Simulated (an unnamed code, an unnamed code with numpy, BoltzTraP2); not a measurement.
**What limits the mobility in Mg2SO (invented, alpha-NaFeO2 type)**

Estimate the carrier mobilities of Mg2SO (invented, alpha-NaFeO2 type) from masses, dielectric constants, phonons and deformation potentials. The cell was relaxed beforehand at this level; its volume lies 6.2 % over that of the starting entry.

Main program and level: unnamed code; DFT PBE, scalar-relativistic, plane waves, PAW.

Report form: the programs' logs are mostly left out.

## Step 1: The structure

Symmetry: R-3m, No. 166, trigonal system. The conventional cell has a = 3.366 Å, b = 3.366 Å, c = 16.638 Å, α = 90.00°, β = 90.00°, γ = 120.00°. Nearest to O lie 6 Mg at 2.28 Å. Nearest to S lie 6 Mg at 2.50 Å. Nearest to Mg lie 3 O at 2.28 Å and 3 S at 2.50 Å. Farther neighbours and most contacts between anions are not listed.

## Step 2: Tighter thresholds

The runs that follow take small differences, which need a base closer to rest than an ordinary relaxation gives.

Input file input.yaml:

```yaml
crystal:
  lattice:
    - [1.6831351481, 0.9717585308, 5.5460111718]
    - [-1.6831351481, 0.9717585308, 5.5460111718]
    - [0.0, -1.9435170617, 5.5460111717]
  atoms:
    - { symbol: O, position: [1.0, 0.0, 0.0] }
    - { symbol: S, position: [0.5, 0.5, 0.5] }
    - { symbol: Mg, position: [0.2614700829, 0.2614700829, 0.2614700829] }
    - { symbol: Mg, position: [0.7385299171, 0.7385299171, 0.7385299171] }
kpoints:
  mp_grid: { grid: [9, 9, 9] }
hamiltonian:
  xc: pbe
scf:
  occupations: { method: fixed }
output:
  forces: true
  stress: true
  eigenvalues: true
relax:
  adjacent_minimum: "off"
  f_tol: 0.001
  max_steps: 60
  cell: { stress_tol: 0.01 }
```

On the command line:

```bash
$ dft run input.yaml --threads 2 --pin off --max-ram 5120MiB --backend cpu --events-out ev --progress --plain --runs-dir out
```

Run time: 4.6 s. Hardware: 2 threads of Intel Xeon 6975P-C (Granite Rapids), shared host; peak memory 0.44 GiB; 8.7 s of CPU time.

Little changed from the start: no atom moved by 0.005 Å and no cell edge by 0.1 %.

Numbers from this step:

* free energy: -5321.9807 eV
* pressure: 0.001169 GPa
* energy per atom: -1330.4952 eV
* volume per atom: 13.61 Å³
* VBM k: 0, 0, 0
* CBM k: 0, 0, 0
* gap on the ground-state mesh: 0.9519 eV
* direct gap on the ground-state mesh: 0.9519 eV

## Step 3: Curvature at the band edges

Central differences along 13 directions give the curvature at each extremum. Two step lengths are used, which the caption names.

Input file input.yaml:

```yaml
crystal:
  lattice:
    - [1.683091533, 0.9717333496, 5.546753128]
    - [-1.683091533, 0.9717333496, 5.546753128]
    - [0.0, -1.9434666994, 5.5467531279]
  atoms:
    - { symbol: O, position: [1.0, 0.0, 0.0] }
    - { symbol: S, position: [0.5, 0.5, 0.5] }
    - { symbol: Mg, position: [0.2614709177, 0.2614709177, 0.2614709177] }
    - { symbol: Mg, position: [0.7385290823, 0.7385290823, 0.7385290823] }
kpoints:
  mp_grid: { grid: [9, 9, 9] }
hamiltonian:
  xc: pbe
scf:
  occupations: { method: gaussian, width: 0.01 }
  n_extra_bands: 10
output:
  eigenvalues: true
  eigenstates:
    kpoints:
      - [0.0, 0.0, 0.0]
      - [0.002142979, -0.002142979, 0.0]
      - [0.001237249, 0.001237249, -0.002474499]
      - [0.007062345, 0.007062345, 0.007062345]
      - [0.002390182, -0.000640447, -0.001749735]
      - [0.000640447, -0.002390182, 0.001749735]
      - [0.006509147, 0.003478518, 0.004993832]
      - [-0.003478518, -0.006509147, -0.004993832]
      [... 98 more points cut here ...]
checkpoint:
  read: start.run
  write: ck
  compress: false
  write_wavefunctions: false
  write_every: 100000
```

It took 2.4 s on 2 threads; peak memory 0.42 GiB; 4.5 s of CPU time.

This step gave:

```yaml
gap: 0.9519 eV
least_direct_gap_at_the_extrema: 0.9519 eV
```

Principal masses from central differences at 0.008 and 0.03 1/Å; none where several bands meet, where no mass tensor could be fitted or where the gap at the point is too small for a parabola. Band extrema:

```tsv
band	point	k1	k2	k3	valleys in the zone	degeneracy	E - E_VBM (eV)	direct gap there (eV)	m1 (m_e)	m2 (m_e)	m3 (m_e)	DOS mass of one valley (m_e)	conductivity mass (m_e)	non-parabolicity (1/eV)
conduction	Γ	0	0	0	1	1	0.9519	0.9519	0.211	0.303	0.303	0.268	0.264	-
valence	Γ	0	0	0	1	2	0	0.9519	-	-	-	-	-	-
```

The refined gap is 0.952 eV, within a few meV of the value on the ground-state mesh.

## Step 4: Deformation potentials

Levels of different cells share no zero. Differences between bands need none; single edges are taken against a deep semicore band.

This step: DFT PBE, scalar-relativistic, plane waves, PAW (unnamed code with numpy post-processing).

This step gave:

| Item | Value |
| --- | --- |
| modulus for uniform scaling (Voigt) | 97.4 GPa |
| conduction volume potential | -1.516 eV, from the deepest semicore band |
| valence volume potential | 0.186 eV, from the deepest semicore band |
| longitudinal constants | 163.8, 163.8, 204.9 GPa, along x, y and z of the run's Cartesian frame, ions relaxed |
| effective acoustic potentials | 1.63, 6.42 eV, electrons and holes, as the scattering model takes them: the volume part, with a shear part where a uniaxial potential or b and d were obtained; below cubic symmetry the r.m.s. over the strain directions that were run, each counted once |
| bulk modulus | 97.4 GPa |
| volume deformation potential of the gap | -1.702 eV, dE_gap/dlnV |
| pressure coefficient of the gap | 16.3 meV/GPa |

Central differences at +-0.005; hydro per unit volume strain; mean over a degenerate set; potential at the nuclei: smooth potential under a Gaussian of 0.2 Å, mean over atoms; neither reference gives absolute potentials. Deformation, by row:

```tsv
strain	band	point	kx (Å⁻¹)	ky (Å⁻¹)	kz (Å⁻¹)	dE/d(strain), from the electrostatic potential at the nuclei (eV)	the same from the deepest semicore band (eV)	lowest branch less the mean (eV)	highest branch less the mean (eV)
hydro	conduction	Γ	0	0	0	-	-1.516	-	-
hydro	valence	Γ	0	0	0	-	0.186	0	0
xx	conduction	Γ	0	0	0	-	-1.331	-	-
xx	valence	Γ	0	0	0	-	-3.288	-4.542	4.542
zz	conduction	Γ	0	0	0	-	-1.885	-	-
zz	valence	Γ	0	0	0	-	7.134	0	0
```

One per cent more volume, by uniform scaling, moves the gap of 0.95 eV by -17 meV.

## Step 5: Linear response at Γ

The response to fields and displacements at Γ gives ε∞, the Born charges and the optical modes.

This step: DFT PBE, scalar-relativistic, plane waves, PAW (unnamed code).

input.yaml, the sections that differ from step 3:

```yaml
scf:
  occupations: { method: fixed }
output:
  eigenvalues: true
phonons:
  method: dfpt
  dielectric: true
  rigid_motions: translations
# crystal, kpoints, hamiltonian: as in step 3
# checkpoint: removed
```

It took 97 s on 2 threads; peak memory 1.2 GiB; 3.2 min of CPU time.

Numbers from this step:

```
point group : -3m
```

ε∞:

```
4.73 0.00 0.00
0.00 4.73 0.00
0.00 0.00 4.61
```

ε₀ (ions relaxed, fixed cell):

```
24.05  0.00  0.00
 0.00 24.05  0.00
 0.00  0.00 16.00
```

Born charge (rows field, columns displacement) (e), principal values of the symmetric part by kind of site:

```tsv
atom	atoms with these values	low	middle	high	mean
O1	1	-2.55	-2.25	-2.25	-2.35
S2	1	-2.02	-2.02	-1.95	-2.00
Mg3	2	2.14	2.14	2.25	2.17
```

In full for Mg3:

```
2.14 0.00 0.00
0.00 2.14 0.00
0.00 0.00 2.25
```

Transverse modes. Lines of the infrared spectrum (strongest = 100):

```tsv
position (cm⁻¹)	label	IR intensity ((D/A)^2/amu), degenerate modes summed, relative
161	Eu	88
206	Eg	0.0
264	Eu	92
271	A2u	100
388	A2u	3.2
422	A1g	0.0
```

No LO-TO term; unit eigenvectors of the mass-weighted matrix. Modes at Γ, with each element's share of the kinetic energy:

```tsv
mode	frequency (cm⁻¹)	symmetry	O %	S %	Mg %
1	0.0	-	17	33	50
2	0.0	-	17	33	50
3	0.0	-	17	33	50
4	161.3	Eu	83	6	11
5	161.3	Eu	83	6	11
6	205.8	Eg	0	0	100
7	205.8	Eg	0	0	100
8	263.9	Eu	0	61	39
9	263.9	Eu	0	61	39
10	271.1	A2u	28	23	48
11	388.2	A2u	55	44	1
12	422.4	A1g	0	0	100
```

Displacements in mode 5 (161.3 cm⁻¹), the largest set to 1:
```
O1   0.00  1.00  0.00
S2   0.00 -0.18  0.00
Mg3  0.00 -0.21  0.00
Mg4  0.00 -0.21  0.00
```

Displacements in mode 9 (263.9 cm⁻¹), the largest set to 1:
```
O1   0.00 -0.04  0.00
S2   0.00  1.00  0.00
Mg3  0.00 -0.65  0.00
Mg4  0.00 -0.65  0.00
```

The ions raise the dielectric constant from 4.69 to 21.4, as means over the axes. At Γ itself the modes leave out the LO-TO term; with it the longitudinal polar modes lie above their transverse partners.

## Step 6: Polaron and mobility models

The masses and dielectric data now enter closed formulas: Feynman's polaron for polar coupling, and, with the potentials and the stiffness, relaxation times for acoustic, polar and impurity scattering.

This step: DFT PBE, scalar-relativistic, plane waves, PAW (unnamed code with numpy post-processing).

Numbers from this step:

| Item | Value |
| --- | --- |
| electron hydrogenic level | 7.88 meV, effective-mass donor or acceptor, conductivity mass and static constant |
| electron bohr radius | 42.8 Å |
| hole hydrogenic level | 30.6 meV, effective-mass donor or acceptor, conductivity mass and static constant |
| hole bohr radius | 11 Å |
| Wannier exciton binding | 130, 6.27 meV, with eps_inf and with eps_static |

Parabolic valleys; elastic rates added, polar scattering with in-scattering (Rode's ladder). Electrons at 300 K, model:

```tsv
n = N_ionised (cm^-3)	mobility (cm²/Vs)	|S| (uV/K)	conductivity (S/cm)	power factor (uW/cm K²)
1.00e15	227	866	0.0364	0.0272
1.00e16	226	667	0.362	0.161
1.00e17	218	471	3.5	0.775
1.00e18	187	278	30	2.32
1.00e19	125	117	201	2.77
1.00e20	164	33	2620	2.88
```

Isotropic Froehlich model, one effective LO mode; binding, v, w, mass and radius near 0 K, while the mobility takes v and w at 300 K. Polarons, by row:

```tsv
carrier	Froehlich alpha	alpha hw (meV)	Feynman binding energy (meV)	v	w	model mass v²/w² (band masses)	radius (Å)	Hellwarth mobility at 300 K (cm²/Vs)
electron	1.33	76.3	78	3.1	2.77	1.25	34.4	94.5
hole	3.5	201	213	3.5	2.41	2.1	7.62	5.24
```

300 K, model. The mobility, electron, mobility by carriers:

```tsv
carriers (cm^-3)	mobility, electron, mobility (cm²/Vs)
1.0e15	227
1.0e16	226
1.0e17	218
1.0e18	187
1.0e19	125
1.0e20	164
```

Models at n = N_ionised = 1e16 cm^-3; no intervalley or optical deformation scattering. Table of electron mobility by temperature; values in cm²/Vs:

```tsv
temperature (K)	Hellwarth polaron	acoustic	polar optical	impurity	total
100	3520	5.8e5	26700	51600	14800
150	538	3.2e5	2780	82900	2560
200	221	2.0e5	833	1.2e5	812
300	94.5	1.1e5	227	1.9e5	226
400	62.7	72400	116	2.8e5	115
500	49	51800	77.4	3.7e5	77.2
700	36.7	31300	50.2	5.7e5	50.1
```

Models at n = N_ionised = 1e16 cm^-3; no intervalley or optical deformation scattering. Table of hole mobility, Hellwarth polaron by temperature:

```tsv
temperature (K)	hole mobility, Hellwarth polaron (cm²/Vs)
100	197
150	29.9
200	12.2
300	5.24
400	3.56
500	2.88
700	2.29
```

Formulas: α = (e²/4πε₀ħ)(1/ε∞ − 1/ε₀)√(m/2ħω) with the density-of-states mass of one valley; Feynman's variational v and w at temperature (Ōsaka), with Hellwarth's mobility on the conductivity mass; acoustic rate ∝ D² kT g(E)/C; Brooks–Herring impurities; elastic rates added at each energy, and the polar term solved with its in-scattering on Rode's ladder of energies E ± ħω; hydrogenic level 13.6 eV · m/ε₀² on the conductivity mass. The relaxation-time rows were computed again from the same inputs, since a first pass had left out the in-scattering and read low.

The models took:

| Item | Value |
| --- | --- |
| masses from | DFT PBE, scalar-relativistic, plane waves, PAW  |
| coupling from | DFT PBE, scalar-relativistic, plane waves, PAW  |
| ε∞ | 4.688  |
| ε static | 21.37  |
| LO energy | 57.53 meV, effective (Hellwarth-Biaggio B) |
| longitudinal modulus | 177.5 GPa |
| potential reference | deepest semicore band  |
| electron DOS mass | 0.268 m_e, one valley and band |
| electron conductivity mass | 0.264 m_e |
| electron valleys or bands | 1  |
| electron deformation potential | 1.63 eV (0.5 at least) |
| hole DOS mass | 1.86 m_e, one valley and band |
| hole conductivity mass | 1.03 m_e |
| hole valleys or bands | 2  |

## Step 7: Outcome

| Property | Result |
| --- | --- |
| electron polaron | α = 1.33, binding 78 meV, Hellwarth mobility (polar modes) 94.5 cm²/Vs at 300 K |
| hole polaron | α = 3.5, binding 213 meV, Hellwarth mobility (polar modes) 5.24 cm²/Vs at 300 K |
| electron mobility, model, 300 K, 1e17 cm⁻³ | 218 cm²/Vs |
| electron hydrogenic level | 7.88 meV, effective-mass donor or acceptor, conductivity mass and static constant |
| electron bohr radius | 42.8 Å |
| hole hydrogenic level | 30.6 meV, effective-mass donor or acceptor, conductivity mass and static constant |
| hole bohr radius | 11 Å |
| Wannier exciton binding | 130, 6.27 meV, with eps_inf and with eps_static |

The relaxation-time mobilities include in-scattering, computed again from the inputs after a first pass without it. Both carriers couple with intermediate strength, and form large polarons of raised mass. No relaxation-time mobility is given for the hole: its polar coupling is too strong for a scattering picture. The continuum model cannot tell whether a carrier traps itself on a few atoms, as holes do in many halides and oxides. Two models stand side by side: the polaron model dresses the carrier and counts polar modes alone, while the relaxation-time model keeps the bare mass and adds acoustic and impurity scattering, so their mobilities need not agree. Hellwarth's formula also reads low where kT is well under the phonon energy, by about 3kT/2ħω. For electrons at 300 K and 1e16 cm⁻³ the polar optical scattering limits the model's mobility. These are closed-form models on parabolic, isotropic bands, good for trends. They leave out intervalley, optical deformation and piezoelectric scattering, so where polar coupling is weak the mobilities can be several times too high, for holes up to ten times. Semilocal functionals usually give gaps that are too small, and light masses that are too light along with them. The structure was built on a prototype and is not known to exist; its stability against other structures was not tested. Heavy hole masses rest on level differences of a few meV, which the changing plane-wave count disturbs at this cutoff; they can be off by a quarter. Below cubic symmetry pressure strains the axes unequally, so the pressure coefficient is built from the potentials along the axes and differs from −a/B.

[Launcher and loader lines and one remark on files are left out of these logs.]

[Logs are printed without paths, hosts, clocks, repeated set-up lines and the standing remarks that a program may print on its own settings, such as how far it seeks lower states.]

[Hosts, paths, dates, database ids (printed as entryN), source tags and the programs' standing remarks are cut or masked in the printed files.]
